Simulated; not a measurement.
# A ladder of settings on twisted h-ZnO/Janus MoSSe double bilayer, 38.21° (70 atoms), part 2 of 3

Aim: see how far forces, energy and gap of twisted h-ZnO/Janus MoSSe double bilayer, 38.21° (70 atoms) move when the settings change, and what each change costs.

Kohn-Sham DFT, PBE+D3(BJ), PAW (set soft_2), plane waves.

The cell: 14 Zn, 14 O, 14 Mo, 14 S and 14 Se. Only the Γ point is sampled, in a cell whose shortest periodic width is 7 Å.

So far. Step 2 (Plane-wave single point): The r.m.s. force component of 0.19 eV/Å sets the scale for the differences below.

**3. Isolated slab (cell lengthened by the program)**

Periodic images along the normal couple through the vacuum; this run cuts them off.

Contents of input.yaml:

```yaml
crystal:
  lattice:
    - [8.6119, 0.0, 0.0]
    - [-4.30595, 7.45812, 0.0]
    - [0.0, 0.0, 28.73]
  atoms:
    [... the 70 atom lines of step 2 ...]
  periodic: [true, true, false]
kpoints:
  mp_grid: { grid: [1, 1, 1] }
hamiltonian:
  xc: pbe
  dispersion: d3bj
scf:
  occupations: { method: fixed }
output:
  forces: true
  populations: true
  dos:
    method: { smearing: { sigma: 0.1 } }
    de: 0.1
    projected:
      site_lists:
        Mo: [Mo]
        O: [O]
        S: [S]
        Se: [Se]
        Zn: [Zn]
        layer_1: [0, 1, 2, 3, 4, 5, 6, 7, 8, 9, 10, 11, 12, 13]
        layer_2: [14, 15, 16, 17, 18, 19, 20, 21, 22, 23, 24, 25, 26, 27]
        layer_3: [28, 29, 30, 31, 32, 33, 34, 35, 36, 37, 38, 39, 40, 41, 42, 43, 44, 45, 46, 47, 48]
        layer_4: [49, 50, 51, 52, 53, 54, 55, 56, 57, 58, 59, 60, 61, 62, 63, 64, 65, 66, 67, 68, 69]
  eigenvalues: true
  write_density: true
  write_potential: true
  volumetric_format: npy
```

Started as:

```console
$ dft run input.yaml --threads 4 --pin off --max-ram 8192MiB --backend cpu --events-out ev --progress --plain --runs-dir out
```

Numbers of over 12 decimals in the logs are rounded to 6 here.

Log:

```text
Warning: crystal.periodic: the lattice vector that does not repeat stood 0.000° off the slab's normal, 28.730 Å along it as the deck builds it. The run solves the slab on a vector along the normal, 57.303 Å long, with every atom where it was (on the deck's vector they left 11.98 Å outside them, and the widest stretch free of ions among them is 3.45 Å). [...]
crystal.periodic: the lattice vector that does not repeat stood 0.000° off the slab's normal, 28.730 Å along it as the deck builds it. The run solves the slab on a vector along the normal, 57.303 Å long, with every atom where it was (on the deck's vector they left 11.98 Å outside them, [...]
[...]
Crystal: 70 atoms, lattice volume = 3680.504 Å³
Basis set: ecut = 420 eV, 71897 PW (Γ), exchange–correlation on 120×120×768 points (8 copies of the dense FFT grid, shifted against one another)
Bands: 454, of which v1, the nominal top of the filled ones, is band 378 counted from 1 (377 counted from 0)
Symmetry: 1 space group operations
[...]
k-points: 1
[...]
SCF iter   1: F=—  HF=-213044.403643 eV  |F-HF|=—  |Δ(HF+E_count)|=         —  Δρ=4.05e-3  dr2=2.29e1  ethr=1.77e-3  ⟨swp⟩=6.0  Hψ=1975  notcnv=0  defer=68
[...]
SCF iter  24: F=—  HF=-213044.262146 eV  |F-HF|=—  |Δ(HF+E_count)|=   5.08e-8  Δρ=1.54e-6  dr2=2.47e-7  ethr=1.32e-11  ⟨swp⟩=32.0  Hψ=6373  notcnv=0
SCF iter  25: F=-213044.262146 eV  HF=-213044.262146 eV  |F-HF|=2.33e-10  |Δ(HF+E_count)|=   1.04e-8  Δρ=4.85e-7  dr2=2.04e-8  ethr=1.32e-11  ⟨swp⟩=9.0  Hψ=3339  notcnv=0
SCF 1 converged in 25 iterations: F = -213044.262146 eV  dr2 = 2.04e-8
[...]
SCF converged after 25 iterations
Free energy (F): -213044.262146 eV
[...]
Internal energy: -213044.262146 eV  (E = F + TS)
E sigma→0 (E₀):  -213044.262146 eV
Fermi energy:    -5.161286 eV
[...]
Σ components = -213044.262146   (vs F -213044.262146, Δ=0.00e0)
--- Forces (eV/Å), atoms counted from 1 ---
  atom   1  Zn     0.14533052    -0.33099171     0.12304906
  atom   2  O     -0.62066673     0.46280692     0.05090454
  atom   3  Zn    -0.13980217     0.19876618     0.11835350
  atom   4  O      0.30311141    -0.04599534     0.04643832
[...]
atom  70  Se     0.07968553     0.11913802    -0.31534479
  max |Σ_I F_I| component: 2.85e-4 eV/Å
--- Band table (eV) ---
[...]
° read free of the cell's end (the report's vacuum.weakly_bound_levels)
  °? not known for the slab's own: over its row's bound_up_to_ev there, or no deeper under its free states than its continued_xc_part_ev in size
--- Löwdin populations: 70 sites ---
  site symbol       q [e]
     0     Zn     10.5432
     1      O      7.2793
     2     Zn     10.5377
[...]
69     Se     16.0299
  spilling = 0.006700 (of n_electrons = 756.000000)
```

Run time: 2 min. Hardware: 4 threads of Arm Neoverse V2, shared host; peak memory 4.8 GiB; 7.9 min of CPU time.

The program notes that it set the height of the cell itself.

Forces differ from the reference by 13 meV/Å r.m.s., 7.1 % of their size; the energy by +1.0 meV/atom and the gap by -0.33 eV. It took 3.1 times the reference's time (shared host, so rough).

Read from the output:

| Item | Value |
| --- | --- |
| free energy | -213044.2621 eV |
| free energy per atom | -3043.4895 eV/atom |
| SCF cycles | 25 |
| r.m.s. force component | 0.1888 eV/Å |
| longest force | 0.7759 eV/Å |
| Fermi energy | -5.161 eV |
| gap (highest filled to lowest empty level) | 0.7575 eV |
| potential 4.5 Å over the upper face | 5.939 eV |
| potential 4.5 Å under the lower face | 4.383 eV |
| spilling of the projection | 0.0067 |

Length of the force by element:

| element | coordination | atoms | mean length of the force (eV/Å) | spread | least | most |
| --- | --- | --- | --- | --- | --- | --- |
| Mo | all | 14 | 0.433 | 0.137 | 0.213 | 0.686 |
| O | all | 14 | 0.297 | 0.199 | 0.0469 | 0.776 |
| S | all | 14 | 0.236 | 0.123 | 0.0308 | 0.469 |
| Se | all | 14 | 0.204 | 0.0879 | 0.062 | 0.346 |
| Zn | all | 14 | 0.268 | 0.0923 | 0.107 | 0.423 |

Löwdin charges by element (they lack the spilled electrons, 0.072 e an atom on average):

| element | coordination | atoms | mean charge (e) | spread | least | most |
| --- | --- | --- | --- | --- | --- | --- |
| Mo | all | 14 | 0.294 | 0.0038 | 0.286 | 0.299 |
| O | all | 14 | -1.28 | 0.0044 | -1.28 | -1.27 |
| S | all | 14 | -0.075 | 0.0069 | -0.0893 | -0.0638 |
| Se | all | 14 | -0.0384 | 0.005 | -0.0467 | -0.0294 |
| Zn | all | 14 | 1.46 | 0.0071 | 1.45 | 1.47 |

By region:

| region | atoms | mean length of the force (eV/Å) |
| --- | --- | --- |
| layer 1 | 14 | 0.29 |
| layer 2 | 14 | 0.276 |
| layer 3 | 21 | 0.304 |
| layer 4 | 21 | 0.278 |

Density of states as counts of states in windows of 1 eV (from the Fermi level), total and the larger projections:

| from (eV) | to (eV) | total | Zn d | Mo d | layer 1 | O p | S p | Se p |
| --- | --- | --- | --- | --- | --- | --- | --- | --- |
| -10 | -8 | 0.0 | 0.0 | 0.0 | 0.0 | 0.0 | 0.0 | 0.0 |
| -8 | -7 | 1.0 | 0.7 | 0.0 | 0.9 | 0.3 | 0.0 | 0.0 |
| -7 | -6 | 58.0 | 36.8 | 0.8 | 31.2 | 16.7 | 0.7 | 0.9 |
| -6 | -5 | 120.2 | 77.8 | 11.4 | 37.7 | 4.2 | 10.7 | 12.2 |
| -5 | -4 | 29.4 | 0.5 | 7.3 | 0.1 | 0.1 | 9.7 | 9.0 |
| -4 | -3 | 63.5 | 11.2 | 12.1 | 13.5 | 11.2 | 13.3 | 9.0 |
| -3 | -2 | 72.5 | 7.2 | 12.6 | 15.1 | 21.9 | 12.7 | 14.6 |
| -2 | -1 | 51.4 | 2.0 | 13.8 | 8.3 | 15.9 | 8.4 | 9.7 |
| -1 | 0 | 23.0 | 2.3 | 9.5 | 3.9 | 5.6 | 3.1 | 2.0 |
| 0 | 1 | 4.6 | 0.0 | 1.6 | 1.2 | 0.1 | 0.4 | 0.4 |
| 1 | 2 | 38.6 | 0.0 | 24.1 | 0.4 | 0.2 | 4.8 | 6.1 |
| 2 | 3 | 46.1 | 0.0 | 25.0 | 0.3 | 0.0 | 9.3 | 8.0 |
| 3 | 4 | 18.7 | 0.0 | 8.1 | 0.0 | 0.1 | 3.8 | 4.7 |
| 4 | 5 | 34.1 | 0.2 | 4.3 | 7.7 | 2.8 | 2.1 | 2.2 |

With fixed occupations the program's Fermi level is the highest filled level.

Between -26 and -10 eV lie 84 more states.

The stored curve holds about 504 of the 756 electrons; the rest, give or take the few that broadening carries across the Fermi level, lie in deeper levels below its range.

The levels nearest the highest filled one (over half full), pooled over k-points and spins:

| level less the highest filled one (eV) | occupation |
| --- | --- |
| -0.646 | 2 |
| -0.641 | 2 |
| -0.635 | 2 |
| -0.565 | 2 |
| -0.533 | 2 |
| 0 | 2 |
| 0.757 | 0 |
| 1.05 | 0 |
| 1.07 | 0 |
| 1.08 | 0 |
| 1.09 | 0 |
| 1.12 | 0 |

Planar average of the electrostatic potential energy along the normal, with the Fermi level as zero, after a running mean with a triangular window 4 Å wide at its base:

| height (Å) | potential energy (eV) |
| --- | --- |
| 0.0 | 4.38 |
| 1.6 | 4.38 |
| 3.3 | 4.24 |
| 4.9 | -0.70 |
| 6.6 | -3.06 |
| 8.2 | -0.64 |
| 9.8 | -3.50 |
| 11.5 | 0.57 |
| 13.1 | -6.12 |
| 14.6 | -11.11 |
| 16.3 | -5.04 |
| 17.9 | 1.21 |
| 19.5 | -4.52 |
| 21.2 | -10.42 |
| 22.8 | -4.47 |
| 24.5 | 4.14 |
| 26.1 | 5.92 |
| 27.8 | 5.94 |
| 29.4 | 5.94 |
| 31.0 | 5.94 |
| 32.7 | 5.94 |
| 34.3 | 5.94 |
| 36.0 | 5.94 |
| 37.6 | 5.94 |
| 39.2 | 5.94 |
| 40.9 | 5.93 |
| 42.5 | 5.46 |
| 44.0 | 4.61 |
| 45.7 | 4.38 |
| 47.3 | 4.38 |
| 48.9 | 4.38 |
| 50.6 | 4.38 |
| 52.2 | 4.38 |
| 53.9 | 4.38 |
| 55.5 | 4.38 |
| 57.2 | 4.38 |

**4. Functional BLYP+D3(BJ)**

BLYP pairs Becke exchange with LYP correlation, a common choice for molecules and liquids; it tends to underbind solids. Besides, the parameters of the dispersion term change with the functional.

This step: Kohn-Sham DFT, BLYP+D3(BJ), PAW (set soft_2), plane waves.

input.yaml, as its differences from that of step 3:

```diff
@@ -7,3 +7,2 @@
     [... the 70 atom lines of step 2 ...]
-  periodic: [true, true, false]
 kpoints:
@@ -11,3 +10,3 @@
 hamiltonian:
-  xc: pbe
+  xc: blyp
   dispersion: d3bj
@@ -19,3 +18,3 @@
   dos:
-    method: { smearing: { sigma: 0.1 } }
+    method: { smearing: { sigma: 0.08 } }
     de: 0.1
@@ -33,4 +32 @@
   eigenvalues: true
-  write_density: true
-  write_potential: true
-  volumetric_format: npy
```

Log:

```text
[...]
Crystal: 70 atoms, lattice volume = 1845.287 Å³
Basis set: ecut = 420 eV, 36007 PW (Γ), exchange–correlation on 120×120×400 points (8 copies of the dense FFT grid, shifted against one another)
Bands: 454, of which v1, the nominal top of the filled ones, is band 378 counted from 1 (377 counted from 0)
Symmetry: 1 space group operations
[...]
k-points: 1
[...]
SCF iter   1: F=—  HF=-213632.104166 eV  |F-HF|=—  |Δ(HF+E_count)|=         —  Δρ=9.99e-3  dr2=2.55e0  ethr=1.77e-3  ⟨swp⟩=5.0  Hψ=1544  notcnv=0  defer=69
[...]
SCF iter  13: F=—  HF=-213631.643032 eV  |F-HF|=—  |Δ(HF+E_count)|=   2.88e-8  Δρ=1.80e-6  dr2=1.42e-7  ethr=9.97e-11  ⟨swp⟩=2.0  Hψ=554  notcnv=0  defer=69
SCF iter  14: F=-213631.643032 eV  HF=-213631.643032 eV  |F-HF|=2.15e-8  |Δ(HF+E_count)|=   9.08e-9  Δρ=1.07e-6  dr2=4.58e-8  ethr=1.32e-11  ⟨swp⟩=14.0  Hψ=2465  notcnv=0
SCF 1 converged in 14 iterations: F = -213631.643032 eV  dr2 = 4.58e-8
[...]
SCF converged after 14 iterations
Free energy (F): -213631.643032 eV
[...]
Internal energy: -213631.643032 eV  (E = F + TS)
E sigma→0 (E₀):  -213631.643032 eV
Fermi energy:    4.658614 eV
[...]
Σ components = -213631.643032   (vs F -213631.643032, Δ=0.00e0)
--- Forces (eV/Å), atoms counted from 1 ---
  atom   1  Zn     0.15095930    -0.34415809     0.12172475
  atom   2  O     -0.63640927     0.47412647     0.12073213
  atom   3  Zn    -0.14381564     0.20585018     0.11818858
  atom   4  O      0.31208680    -0.04654028     0.11268988
[...]
atom  70  Se     0.08312762     0.12049055    -0.73719817
  max |Σ_I F_I| component: 1.53e-4 eV/Å
--- Band table (eV) ---
[...]
--- Löwdin populations: 70 sites ---
  site symbol       q [e]
     0     Zn     10.5449
     1      O      7.2807
     2     Zn     10.5393
[...]
69     Se     16.0417
  spilling = 0.006340 (of n_electrons = 756.000000)
```

The job ended after 37 s (4 threads; peak memory 2.7 GiB).

Forces differ from the reference by 139 meV/Å r.m.s., 73 % of their size; the gap by -0.028 eV.

**5. Functional r2SCAN+D3(BJ) (500 eV)**

The meta-GGA r2SCAN uses the kinetic energy density as well as the density and its gradient. Besides, the parameters of the dispersion term change with the functional and the cutoff goes from 420 to 500 eV.

This step: Kohn-Sham DFT, r2SCAN+D3(BJ), PAW (set soft_2), plane waves.

input.yaml, as its differences from that of step 4:

```diff
@@ -10,3 +10,3 @@
 hamiltonian:
-  xc: blyp
+  xc: r2scan
   dispersion: d3bj
@@ -18,3 +18,3 @@
   dos:
-    method: { smearing: { sigma: 0.08 } }
+    method: { smearing: { sigma: 0.15 } }
     de: 0.1
```

Log:

```text
Warning: the engine holds no damping parameters fitted to this dispersion correction and functional, so the run takes those fitted to r2scan beside the three-body term, which d3bj leaves out (hamiltonian.dispersion, under Limitations)
[...]
Crystal: 70 atoms, lattice volume = 1845.287 Å³
Basis set: ecut = 500 eV, 46881 PW (Γ), exchange–correlation on 256×256×864 points (64 copies of the dense FFT grid, shifted against one another)
Bands: 454, of which v1, the nominal top of the filled ones, is band 378 counted from 1 (377 counted from 0)
Symmetry: 1 space group operations
[...]
k-points: 1
[...]
SCF iter   1: F=—  HF=-213488.247954 eV  |F-HF|=—  |Δ(HF+E_count)|=         —  Δρ=1.32e-2  dr2=4.01e0  dr2_τ=1.35e0  ethr=1.77e-3  ⟨swp⟩=5.0  Hψ=1563  notcnv=0  defer=69
[...]
SCF iter  14: F=—  HF=-213488.506620 eV  |F-HF|=—  |Δ(HF+E_count)|=   1.01e-7  Δρ=1.63e-6  dr2=1.42e-7  dr2_τ=1.15e-8  ethr=1.32e-11  ⟨swp⟩=7.0  Hψ=1454  notcnv=0
SCF iter  15: F=-213488.506620 eV  HF=-213488.506620 eV  |F-HF|=5.67e-8  |Δ(HF+E_count)|=   1.54e-9  Δρ=1.20e-6  dr2=7.14e-8  dr2_τ=6.53e-9  ethr=1.32e-11  ⟨swp⟩=4.0  Hψ=1597  notcnv=0
SCF 1 converged in 15 iterations: F = -213488.506620 eV  dr2 = 7.14e-8
[...]
SCF converged after 15 iterations
Free energy (F): -213488.506620 eV
[...]
Internal energy: -213488.506620 eV  (E = F + TS)
E sigma→0 (E₀):  -213488.506620 eV
Fermi energy:    4.136873 eV
[...]
Σ components = -213488.506620   (vs F -213488.506620, Δ=0.00e0)
--- Forces (eV/Å), atoms counted from 1 ---
  atom   1  Zn     0.14188360    -0.32460475     0.11157728
  atom   2  O     -0.62503244     0.46908622     0.10039796
  atom   3  Zn    -0.14185205     0.20174309     0.10682563
  atom   4  O      0.30139088    -0.04991801     0.10423799
[...]
atom  70  Se     0.08017334     0.11680891    -0.08654585
  max |Σ_I F_I| component: 2.53e-4 eV/Å
--- Band table (eV) ---
[...]
--- Löwdin populations: 70 sites ---
  site symbol       q [e]
     0     Zn     10.5143
     1      O      7.3120
     2     Zn     10.5094
[...]
69     Se     16.0463
  spilling = 0.006613 (of n_electrons = 756.000000)
```

Elapsed: 1.7 min, on 4 threads; peak memory 5.5 GiB.

Notices of the run: dispersion damping borrowed.

Forces differ from the reference by 69 meV/Å r.m.s., 36 % of their size; the gap by +0.20 eV. It took 1.7 min and 15 cycles; the reference's time can't be set against it, since the two runs asked for unlike analyses.

**6. Dispersion D4**

One dispersion term is swapped for another; the reference holds D3(BJ). Such a term doesn't depend on the density, so the levels stay.

This step: Kohn-Sham DFT, PBE+D4, PAW (set soft_2), plane waves.

input.yaml, as its differences from that of step 5:

```diff
@@ -10,4 +10,4 @@
 hamiltonian:
-  xc: r2scan
-  dispersion: d3bj
+  xc: pbe
+  dispersion: d4
 scf:
```

Log:

```text
[...]
Crystal: 70 atoms, lattice volume = 1845.287 Å³
Basis set: ecut = 420 eV, 36007 PW (Γ), exchange–correlation on 120×120×400 points (8 copies of the dense FFT grid, shifted against one another)
Bands: 454, of which v1, the nominal top of the filled ones, is band 378 counted from 1 (377 counted from 0)
Symmetry: 1 space group operations
[...]
k-points: 1
[...]
SCF iter   1: F=—  HF=-213045.084567 eV  |F-HF|=—  |Δ(HF+E_count)|=         —  Δρ=4.55e-3  dr2=7.38e-1  ethr=1.77e-3  ⟨swp⟩=5.0  Hψ=1556  notcnv=0  defer=69
[...]
SCF iter  12: F=—  HF=-213045.087391 eV  |F-HF|=—  |Δ(HF+E_count)|=   5.33e-7  Δρ=2.26e-6  dr2=2.54e-7  ethr=1.01e-10  ⟨swp⟩=3.0  Hψ=704  notcnv=0  defer=69
SCF iter  13: F=-213045.087391 eV  HF=-213045.087391 eV  |F-HF|=3.59e-8  |Δ(HF+E_count)|=   8.06e-8  Δρ=1.58e-6  dr2=8.47e-8  ethr=1.32e-11  ⟨swp⟩=15.0  Hψ=2374  notcnv=0
SCF 1 converged in 13 iterations: F = -213045.087391 eV  dr2 = 8.47e-8
[...]
SCF converged after 13 iterations
Free energy (F): -213045.087391 eV
[...]
Internal energy: -213045.087391 eV  (E = F + TS)
E sigma→0 (E₀):  -213045.087391 eV
Fermi energy:    4.346533 eV
[...]
Σ components = -213045.087391   (vs F -213045.087391, Δ=0.00e0)
--- Forces (eV/Å), atoms counted from 1 ---
  atom   1  Zn     0.14433294    -0.32959080     0.07933198
  atom   2  O     -0.62009783     0.46252086     0.10463740
  atom   3  Zn    -0.13996618     0.19828896     0.07528592
  atom   4  O      0.30250581    -0.04605207     0.10061563
[...]
atom  70  Se     0.07973484     0.11919335    -0.30509879
  max |Σ_I F_I| component: 2.63e-4 eV/Å
--- Band table (eV) ---
[...]
--- Löwdin populations: 70 sites ---
  site symbol       q [e]
     0     Zn     10.5423
     1      O      7.2789
     2     Zn     10.5368
[...]
69     Se     16.0252
  spilling = 0.006697 (of n_electrons = 756.000000)
```

Run time: 37 s. Hardware: 4 threads; peak memory 2.6 GiB.

Forces differ from the reference by 8.4 meV/Å r.m.s., 4.4 % of their size.

**7. Cost against change**

Differences are against the plane-wave reference (Kohn-Sham DFT, PBE+D3(BJ), PAW (set soft_2), plane waves), whose r.m.s. force component is 0.190 eV/Å. Energies are set beside the reference only for runs with its functional, potentials and electron count. Times are for 4 threads of Arm Neoverse V2, shared host. The reference's time includes grids, which some other runs skip.

| run | Δ force, r.m.s. (meV/Å) | share of r.m.s. force (%) | Δ energy (meV/atom) | Δ gap (eV) | cycles | time | host memory (GiB) |
| --- | --- | --- | --- | --- | --- | --- | --- |
| reference | - | - | - | - | 13 | 39 s | 2.7 |
| isolated slab (cell lengthened by the program) | 13.4 | 7.06 | 1.04 | -0.332 | 25 | 2 min | 4.8 |
| functional BLYP+D3(BJ) | 139 | 73.1 | - | -0.028 | 14 | 37 s | 2.7 |
| functional r2SCAN+D3(BJ) (500 eV) | 68.5 | 36.1 | - | 0.202 | 15 | 1.7 min | 5.5 |
| dispersion D4 | 8.40 | 4.43 | - | 0 | 13 | 37 s | 2.6 |

[end of part 2 of 3]

[Logs are printed without paths, hosts, clocks, repeated set-up lines and the standing remarks that a program may print on its own settings, such as how far it seeks lower states.]

[Hosts, paths, dates, database ids (printed as entryN), source tags and the programs' standing remarks are cut or masked in the printed files.]
